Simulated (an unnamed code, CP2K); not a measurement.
# Running aqueous K+ and acetate, 3.5 mol of salt per kg of water at 400 K (165 atoms) with CP2K, part 2 of 3

Aim: run aqueous K+ and acetate, 3.5 mol of salt per kg of water at 400 K (165 atoms) in CP2K and see how near its forces come to a plane-wave reference.

Program: CP2K 2026.2; the method stands at each step. Banners, paths, timers and routine set-up lines are dropped from the logs unmarked, and long logs keep their key lines alone; longer cuts are marked.

So far. Step 2 (PBE, DZVP-MOLOPT-SR, 600/50 Ry, diagonalisation): Forces lie 7.6 % from the reference's. Step 3 (GFN1-xTB, diagonalisation): Against the first run (7.6 %), the force difference from the reference is 41 % (112 SCF steps against 19); the model has changed, so this is no error of the program alone.

## 4. PBE, DZVP-MOLOPT-SR, 600/50 Ry, OT DIIS

Method: Kohn-Sham DFT, PBE, GTH-PBE pseudopotentials, Gaussian and plane waves, DZVP-MOLOPT-SR-GTH, orbital transformation.

File input.inp:

```
&GLOBAL
  PROJECT cell
  RUN_TYPE ENERGY_FORCE
  PRINT_LEVEL LOW
&END GLOBAL
&FORCE_EVAL
  METHOD QS
  STRESS_TENSOR ANALYTICAL
  &DFT
    BASIS_SET_FILE_NAME BASIS_MOLOPT
    POTENTIAL_FILE_NAME GTH_POTENTIALS
    &MGRID
      CUTOFF 600
      REL_CUTOFF 50
      NGRIDS 5
    &END MGRID
    &QS
      EPS_DEFAULT 1.0E-12
    &END QS
    &SCF
      SCF_GUESS ATOMIC
      EPS_SCF 1.0E-06
      MAX_SCF 30
      &OT
        MINIMIZER DIIS
        PRECONDITIONER FULL_ALL
        ENERGY_GAP 0.001
      &END OT
      &OUTER_SCF
        EPS_SCF 1.0E-06
        MAX_SCF 8
      &END OUTER_SCF
      &PRINT
        &RESTART OFF
        &END RESTART
      &END PRINT
    &END SCF
    &XC
      &XC_FUNCTIONAL PBE
      &END XC_FUNCTIONAL
    &END XC
    &PRINT
      &MULLIKEN ON
      &END MULLIKEN
      &HIRSHFELD ON
        SHAPE_FUNCTION DENSITY
      &END HIRSHFELD
      &MO_CUBES
        NHOMO 1
        NLUMO 4
        WRITE_CUBE F
      &END MO_CUBES
    &END PRINT
  &END DFT
  &SUBSYS
    &CELL
      A 11.83876 0.00000 0.00000
      B 0.00000 11.83876 0.00000
      C 0.00000 0.00000 11.83876
    &END CELL
    &COORD
[... 165 atom lines left out: the same atoms as in the first run ...]
    &END COORD
    &KIND C
      BASIS_SET DZVP-MOLOPT-SR-GTH-q4
      POTENTIAL GTH-PBE-q4
    &END KIND
    &KIND O
      BASIS_SET DZVP-MOLOPT-SR-GTH-q6
      POTENTIAL GTH-PBE-q6
    &END KIND
    &KIND H
      BASIS_SET DZVP-MOLOPT-SR-GTH-q1
      POTENTIAL GTH-PBE-q1
    &END KIND
    &KIND K
      BASIS_SET DZVP-MOLOPT-SR-GTH-q9
      POTENTIAL GTH-PBE-q9
    &END KIND
  &END SUBSYS
  &PRINT
    &FORCES ON
    &END FORCES
    &STRESS_TENSOR ON
    &END STRESS_TENSOR
  &END PRINT
&END FORCE_EVAL
```

Command:

```console
> OMP_NUM_THREADS=2 cp2k.psmp -i input.inp > output.txt
```

Numbers of over 12 decimals in the logs are rounded to 6 here.

Output:

```text
CP2K| version string:                                       CP2K version 2026.2
 CP2K| Input file name                                                 input.inp
 GLOBAL| Basis set file name                                        BASIS_MOLOPT
 GLOBAL| Potential file name                                      GTH_POTENTIALS
[... lines left out ...]
  Total energy:                                             -1030.506297
[... lines left out ...]
  Step     Update method    Convergence         Total energy    Change
[... lines left out ...]
  *** SCF run converged in     5 steps ***
[... lines left out ...]
  Total energy:                                             -1030.506812
[... lines left out ...]
  outer SCF loop converged in   2 iterations or   35 steps
[... lines left out ...]
 Fermi Energy [eV] :   -1.647814
[... lines left out ...]
 OT| Eigensolver reached convergence in 173 iterations
[... lines left out ...]
 ENERGY| Total FORCE_EVAL ( QS ) energy [hartree]          -1030.506812
[... lines left out ...]
 FORCES|      1 -4.07238359E-02  6.59741635E-04 -2.01326143E-02   4.54333383E-02
 FORCES|      2  6.78564059E-02 -8.55304772E-02  2.14038517E-02   1.11256816E-01
 FORCES|      3 -1.44727416E-02  6.65669624E-02 -2.41942135E-03   6.81650522E-02
[...]
FORCES|    164 -2.15129922E-03 -1.41535050E-02 -5.93245622E-03   1.54965747E-02
 FORCES|    165  4.08538007E-03  1.85033455E-02 -8.40333927E-03   2.07287297E-02
 FORCES| Sum     6.23599055E-03 -7.42048833E-03  6.83550102E-03
 FORCES| Total atomic force                                       1.18606618E-02
 STRESS| Analytical stress tensor [bar]
 STRESS|                        x                   y                   z
 STRESS|      x       -8.41638332130E+03   5.13976911810E+03  -3.35395239604E+02
 STRESS|      y        5.13976911810E+03  -3.63960719474E+03  -2.13013584314E+03
 STRESS|      z       -3.35395239604E+02  -2.13013584314E+03  -1.10478738297E+03
 STRESS| 1/3 Trace                                            -4.38692596634E+03
```

Numbers from this run, and their distance from the reference:

| Property | Result |
| --- | --- |
| r.m.s. force component | 0.9636 eV/Å |
| r.m.s. difference of force components | 71.34 meV/Å |
| longest difference of force vectors | 677.1 meV/Å |
| force difference over r.m.s. force | 7.577 % |
| slope of forces against the reference's | 1.021 |
| correlation of force components | 0.9975 |
| gap (highest filled to lowest empty level) | 4.123 eV |
| gap difference | 0.3386 eV |
| pressure | -0.4387 GPa |
| pressure difference | 0.2103 GPa |
| energy less the same-level run's | 0 meV/atom |
| r.m.s. force difference from the same-level run | 0.07 meV/Å |

Against the first run (7.6 %), the force difference from the reference is 7.6 % (35 SCF steps against 19): another solver or mixer reaches the same state.

The forces add up to 0.61 eV/Å instead of zero, usually a sign of too coarse a grid.

## 5. PBE, DZVP-MOLOPT-SR, 600/70 Ry, diagonalisation

Method: Kohn-Sham DFT, PBE, GTH-PBE pseudopotentials, Gaussian and plane waves, DZVP-MOLOPT-SR-GTH, diagonalisation.

input.inp, as its differences from that of step 4:

```diff
@@ -13,3 +13,3 @@
       CUTOFF 600
-      REL_CUTOFF 50
+      REL_CUTOFF 70
       NGRIDS 5
@@ -22,12 +22,16 @@
       EPS_SCF 1.0E-06
-      MAX_SCF 30
-      &OT
-        MINIMIZER DIIS
-        PRECONDITIONER FULL_ALL
-        ENERGY_GAP 0.001
-      &END OT
-      &OUTER_SCF
-        EPS_SCF 1.0E-06
-        MAX_SCF 8
-      &END OUTER_SCF
+      MAX_SCF 200
+      ADDED_MOS 20
+      &DIAGONALIZATION
+        ALGORITHM STANDARD
+      &END DIAGONALIZATION
+      &SMEAR ON
+        METHOD FERMI_DIRAC
+        ELECTRONIC_TEMPERATURE [K] 580
+      &END SMEAR
+      &MIXING
+        METHOD BROYDEN_MIXING
+        ALPHA 0.3
+        NBROYDEN 8
+      &END MIXING
       &PRINT
@@ -47,7 +51,11 @@
       &END HIRSHFELD
-      &MO_CUBES
-        NHOMO 1
-        NLUMO 4
-        WRITE_CUBE F
-      &END MO_CUBES
+      &MO ON
+        EIGENVALUES T
+        OCCUPATION_NUMBERS T
+        MO_INDEX_RANGE 225 248
+        &EACH
+          QS_SCF 0
+        &END EACH
+        ADD_LAST NUMERIC
+      &END MO
     &END PRINT
```

Output:

```text
CP2K| version string:                                       CP2K version 2026.2
 CP2K| Input file name                                                 input.inp
 GLOBAL| Basis set file name                                        BASIS_MOLOPT
 GLOBAL| Potential file name                                      GTH_POTENTIALS
 GLOBAL| Run type                                                   ENERGY_FORCE
 GLOBAL| Total number of message passing processes                             1
 GLOBAL| Number of threads for this process                                    2
 TOTAL NUMBERS AND MAXIMUM NUMBERS
  Total number of            - Atomic kinds:                                   4
                             - Atoms:                                        165
[... lines left out ...]
                        Smear method:                                FERMI_DIRAC
[... lines left out ...]
 Number of electrons:                                                        472
[... lines left out ...]
  Step     Update method    Convergence         Total energy    Change
[... lines left out ...]
  *** SCF run converged in    19 steps ***
[... lines left out ...]
  Fermi energy:                                                 0.032403
  Total energy:                                             -1030.506831
  Total energy (extrapolated to T->0):                      -1030.506831
[... lines left out ...]
 MO| E(Fermi):            0.032403 a.u.          0.881733 eV
[... lines left out ...]
 !-----------------------------------------------------------------------------!
 !-----------------------------------------------------------------------------!
                           Hirshfeld Charges
  #Atom  Element  Kind  Ref Charge     Population                    Net charge
      1       C      1       4.000          4.145                        -0.145
      2       C      1       4.000          3.782                         0.218
      3       O      2       6.000          6.150                        -0.150
[...]
164       K      4       9.000          8.643                         0.357
    165       K      4       9.000          8.672                         0.328
  Total Charge                                                           -0.000
 !-----------------------------------------------------------------------------!
 ENERGY| Total FORCE_EVAL ( QS ) energy [hartree]          -1030.506812
 FORCES| Atomic forces [hartree/bohr]
 FORCES|   Atom     x               y               z               |f|
 FORCES|      1 -4.07255834E-02  6.59944026E-04 -2.01320217E-02   4.54346451E-02
 FORCES|      2  6.78614039E-02 -8.55296325E-02  2.14008231E-02   1.11258633E-01
 FORCES|      3 -1.44741343E-02  6.65659617E-02 -2.41820842E-03   6.81643275E-02
[...]
FORCES|    164 -2.15132246E-03 -1.41541706E-02 -5.93241868E-03   1.54971715E-02
 FORCES|    165  4.08529511E-03  1.85037003E-02 -8.40356602E-03   2.07291216E-02
 FORCES| Sum     6.23607284E-03 -7.42046143E-03  6.83541392E-03
 FORCES| Total atomic force                                       1.18606381E-02
 STRESS| Analytical stress tensor [bar]
 STRESS|                        x                   y                   z
 STRESS|      x       -8.41626229463E+03   5.13976998604E+03  -3.35601519430E+02
 STRESS|      y        5.13976998604E+03  -3.63968696773E+03  -2.13013723226E+03
 STRESS|      z       -3.35601519430E+02  -2.13013723226E+03  -1.10509226580E+03
 STRESS| 1/3 Trace                                            -4.38701384272E+03
```

Numbers from this run, and their distance from the reference:

```yaml
r_m_s_force_component: 0.9636 eV/Å
r_m_s_difference_of_force_components: 71.35 meV/Å
longest_difference_of_force_vectors: 677.1 meV/Å
force_difference_over_r_m_s_force: 7.578 %
slope_of_forces_against_the_reference_s: 1.021
correlation_of_force_components: 0.9975
spacing_of_highest_filled_and_lowest_empty_level: 4.123 eV
gap_difference: 0.3385 eV
pressure: -0.4387 GPa
pressure_difference: 0.2103 GPa
energy_less_the_same_level_run_s: 0 meV/atom
r_m_s_force_difference_from_the_same_level_run: 0 meV/Å
```

Against the first run (7.6 %), the force difference from the reference is 7.6 %: the change moves forces by under 0.01 meV/Å r.m.s., so most of the difference comes from elsewhere.

The forces add up to 0.61 eV/Å instead of zero, usually a sign of too coarse a grid.

## 6. PBE, DZVP-MOLOPT-SR, 300/50 Ry, diagonalisation

Method: Kohn-Sham DFT, PBE, GTH-PBE pseudopotentials, Gaussian and plane waves, DZVP-MOLOPT-SR-GTH, diagonalisation.

input.inp, as its differences from that of step 5:

```diff
@@ -12,5 +12,4 @@
     &MGRID
-      CUTOFF 600
-      REL_CUTOFF 70
-      NGRIDS 5
+      CUTOFF 300
+      REL_CUTOFF 50
     &END MGRID
@@ -68,5 +67,6 @@
     &END CELL
-    &COORD
-[... 165 atom lines left out: the same atoms as in the first run ...]
-    &END COORD
+    &TOPOLOGY
+      COORD_FILE_NAME structure.xyz
+      COORD_FILE_FORMAT XYZ
+    &END TOPOLOGY
     &KIND C
```

File structure.xyz:

```xyz
165

C 1.86401 6.25051 2.43736
C 0.44561 6.67197 2.95365
O 11.68332 5.71575 3.57613
O 0.14183 7.87147 2.82828
H 2.25446 7.20175 2.17490
H 1.64796 5.65467 1.49535
H 2.51787 5.73943 3.14958
C 3.67451 1.98512 0.78231
C 4.05608 1.07531 11.40179
O 5.20953 0.54648 11.41280
O 3.20937 0.94757 10.42924
H 2.67663 2.08327 0.91502
H 4.21353 2.92903 0.60496
H 3.99736 1.25811 1.48280
C 10.94801 0.03350 5.84420
C 0.28922 0.47189 6.66925
O 0.47888 11.77850 7.73249
O 0.91739 1.45285 6.19487
H 10.05253 0.74276 5.80963
H 10.61795 10.89699 6.29218
[... 141 atom lines left out ...]
H 3.06304 8.87919 3.60206
K 9.15041 5.62637 4.50927
K 2.13252 10.73231 9.70660
K 2.17158 1.99471 8.49834
```

Output:

```text
CP2K| version string:                                       CP2K version 2026.2
 CP2K| Input file name                                                 input.inp
 GLOBAL| Basis set file name                                        BASIS_MOLOPT
 GLOBAL| Potential file name                                      GTH_POTENTIALS
[... lines left out ...]
 Number of electrons:                                                        472
[... lines left out ...]
  Step     Update method    Convergence         Total energy    Change
[... lines left out ...]
  *** SCF run converged in    19 steps ***
[... lines left out ...]
  Fermi energy:                                                 0.032222
  Total energy:                                             -1030.524674
  Total energy (extrapolated to T->0):                      -1030.524674
[... lines left out ...]
 MO| E(Fermi):            0.032222 a.u.          0.876806 eV
[... lines left out ...]
 ENERGY| Total FORCE_EVAL ( QS ) energy [hartree]          -1030.524656
[... lines left out ...]
 FORCES|      1 -4.04570531E-02  6.65779431E-04 -1.97842904E-02   4.50403658E-02
 FORCES|      2  6.81782717E-02 -8.56517017E-02  2.12553651E-02   1.11518076E-01
 FORCES|      3 -1.93172154E-02  6.36007629E-02 -8.55111763E-04   6.64751312E-02
[...]
FORCES|    164 -2.27054416E-03 -1.41770368E-02 -6.00631285E-03   1.55634037E-02
 FORCES|    165  4.13218263E-03  1.84644541E-02 -8.30224904E-03   2.06624862E-02
 FORCES| Sum     1.61015650E-02 -1.11456529E-02 -1.43896148E-02
 FORCES| Total atomic force                                       2.43011726E-02
 STRESS| Analytical stress tensor [bar]
 STRESS|                        x                   y                   z
 STRESS|      x       -7.16463639162E+03   5.11471343179E+03  -3.35440349672E+02
 STRESS|      y        5.11471343179E+03  -2.49990726637E+03  -2.09649077107E+03
 STRESS|      z       -3.35440349672E+02  -2.09649077107E+03   1.03412113099E+02
 STRESS| 1/3 Trace                                            -3.18704384830E+03
```

Compared with the plane-wave run:

- r.m.s. force component: 0.9778 eV/Å
- r.m.s. difference of force components: 123.8 meV/Å
- longest difference of force vectors: 932.2 meV/Å
- force difference over r.m.s. force: 13.15 %
- slope of forces against the reference's: 1.031
- correlation of force components: 0.9924
- gap (highest filled to lowest empty level): 4.125 eV
- gap difference: 0.34 eV
- pressure: -0.3187 GPa
- pressure difference: 0.3303 GPa
- energy less the same-level run's: -2.943 meV/atom
- r.m.s. force difference from the same-level run: 100.3 meV/Å

This is a coarse setting, run to see what it loses.

Against the first run (7.6 %), the force difference from the reference is 13 %: the grid matters here.

The forces add up to 1.2 eV/Å instead of zero, usually a sign of too coarse a grid.

## 7. PBE, SZV-MOLOPT-SR, 600/50 Ry, diagonalisation

Method: Kohn-Sham DFT, PBE, GTH-PBE pseudopotentials, Gaussian and plane waves, SZV-MOLOPT-SR-GTH, diagonalisation.

input.inp, as its differences from that of step 6:

```diff
@@ -12,4 +12,5 @@
     &MGRID
-      CUTOFF 300
+      CUTOFF 600
       REL_CUTOFF 50
+      NGRIDS 5
     &END MGRID
@@ -72,3 +73,3 @@
     &KIND C
-      BASIS_SET DZVP-MOLOPT-SR-GTH-q4
+      BASIS_SET SZV-MOLOPT-SR-GTH-q4
       POTENTIAL GTH-PBE-q4
@@ -76,3 +77,3 @@
     &KIND O
-      BASIS_SET DZVP-MOLOPT-SR-GTH-q6
+      BASIS_SET SZV-MOLOPT-SR-GTH-q6
       POTENTIAL GTH-PBE-q6
@@ -80,3 +81,3 @@
     &KIND H
-      BASIS_SET DZVP-MOLOPT-SR-GTH-q1
+      BASIS_SET SZV-MOLOPT-SR-GTH-q1
       POTENTIAL GTH-PBE-q1
@@ -84,3 +85,3 @@
     &KIND K
-      BASIS_SET DZVP-MOLOPT-SR-GTH-q9
+      BASIS_SET SZV-MOLOPT-SR-GTH-q9
       POTENTIAL GTH-PBE-q9
```

structure.xyz is that of step 6.

Output:

```text
CP2K| version string:                                       CP2K version 2026.2
 CP2K| Input file name                                                 input.inp
 GLOBAL| Basis set file name                                        BASIS_MOLOPT
 GLOBAL| Potential file name                                      GTH_POTENTIALS
 GLOBAL| Run type                                                   ENERGY_FORCE
 GLOBAL| Total number of message passing processes                             1
 GLOBAL| Number of threads for this process                                    2
 TOTAL NUMBERS AND MAXIMUM NUMBERS
  Total number of            - Atomic kinds:                                   4
                             - Atoms:                                        165
[... lines left out ...]
                        Smear method:                                FERMI_DIRAC
[... lines left out ...]
 Number of electrons:                                                        472
[... lines left out ...]
  Step     Update method    Convergence         Total energy    Change
[... lines left out ...]
  *** SCF run converged in    22 steps ***
[... lines left out ...]
  Fermi energy:                                                 0.064358
  Total energy:                                             -1026.455280
  Total energy (extrapolated to T->0):                      -1026.455280
[... lines left out ...]
 MO| E(Fermi):            0.064358 a.u.          1.751281 eV
[... lines left out ...]
 !-----------------------------------------------------------------------------!
 !-----------------------------------------------------------------------------!
                           Hirshfeld Charges
  #Atom  Element  Kind  Ref Charge     Population                    Net charge
      1       C      1       4.000          4.150                        -0.150
      2       C      1       4.000          3.789                         0.211
      3       O      2       6.000          6.187                        -0.187
[...]
164       K      4       9.000          8.537                         0.463
    165       K      4       9.000          8.567                         0.433
  Total Charge                                                           -0.000
 !-----------------------------------------------------------------------------!
 ENERGY| Total FORCE_EVAL ( QS ) energy [hartree]          -1026.455229
 FORCES| Atomic forces [hartree/bohr]
 FORCES|   Atom     x               y               z               |f|
 FORCES|      1 -3.37726221E-02 -3.40661993E-03 -3.13679024E-02   4.62183985E-02
 FORCES|      2  1.46013624E-01 -1.35010525E-01 -1.39467256E-02   1.99354788E-01
 FORCES|      3 -6.75216189E-02 -1.29941332E-02  5.14412552E-02   8.58732743E-02
[...]
FORCES|    164 -5.22793772E-03 -1.88528313E-02 -9.57911750E-03   2.17834817E-02
 FORCES|    165  4.19805200E-03  2.21130718E-02 -1.22103025E-02   2.56066997E-02
 FORCES| Sum     7.88772603E-03 -1.03837066E-02  7.42645744E-03
 FORCES| Total atomic force                                       1.50063272E-02
 STRESS| Analytical stress tensor [bar]
 STRESS|                        x                   y                   z
 STRESS|      x        9.01664788135E+04   1.66920411502E+03  -5.38355533155E+02
 STRESS|      y        1.66920411502E+03   9.56774019061E+04  -3.16331691972E+03
 STRESS|      z       -5.38355533155E+02  -3.16331691972E+03   8.98341156345E+04
 STRESS| 1/3 Trace                                             9.18926654514E+04
```

Numbers from this run, and their distance from the reference:

| Item | Value |
| --- | --- |
| r.m.s. force component | 1.886 eV/Å |
| r.m.s. difference of force components | 1821 meV/Å |
| longest difference of force vectors | 9410 meV/Å |
| force difference over r.m.s. force | 193.4 % |
| slope of forces against the reference's | 0.6346 |
| correlation of force components | 0.3169 |
| gap (highest filled to lowest empty level) | 2.997 eV |
| gap difference | -0.7879 eV |
| pressure | 9.189 GPa |
| pressure difference | 9.838 GPa |

This is a coarse setting, run to see what it loses.

Against the first run (7.6 %), the force difference from the reference is 193 %, with 354 basis functions against 1324: the smaller basis costs accuracy.

The forces add up to 0.77 eV/Å instead of zero, usually a sign of too coarse a grid.

[end of part 2 of 3]

[Also dropped from logs without a mark: logging warnings of Python, and SIESTA's first energy breakdown and zero terms.]

[Logs are printed without paths, hosts, clocks, repeated set-up lines and the standing remarks that a program may print on its own settings, such as how far it seeks lower states.]

[Hosts, paths, dates, database ids (printed as entryN), source tags and the programs' standing remarks are cut or masked in the printed files.]
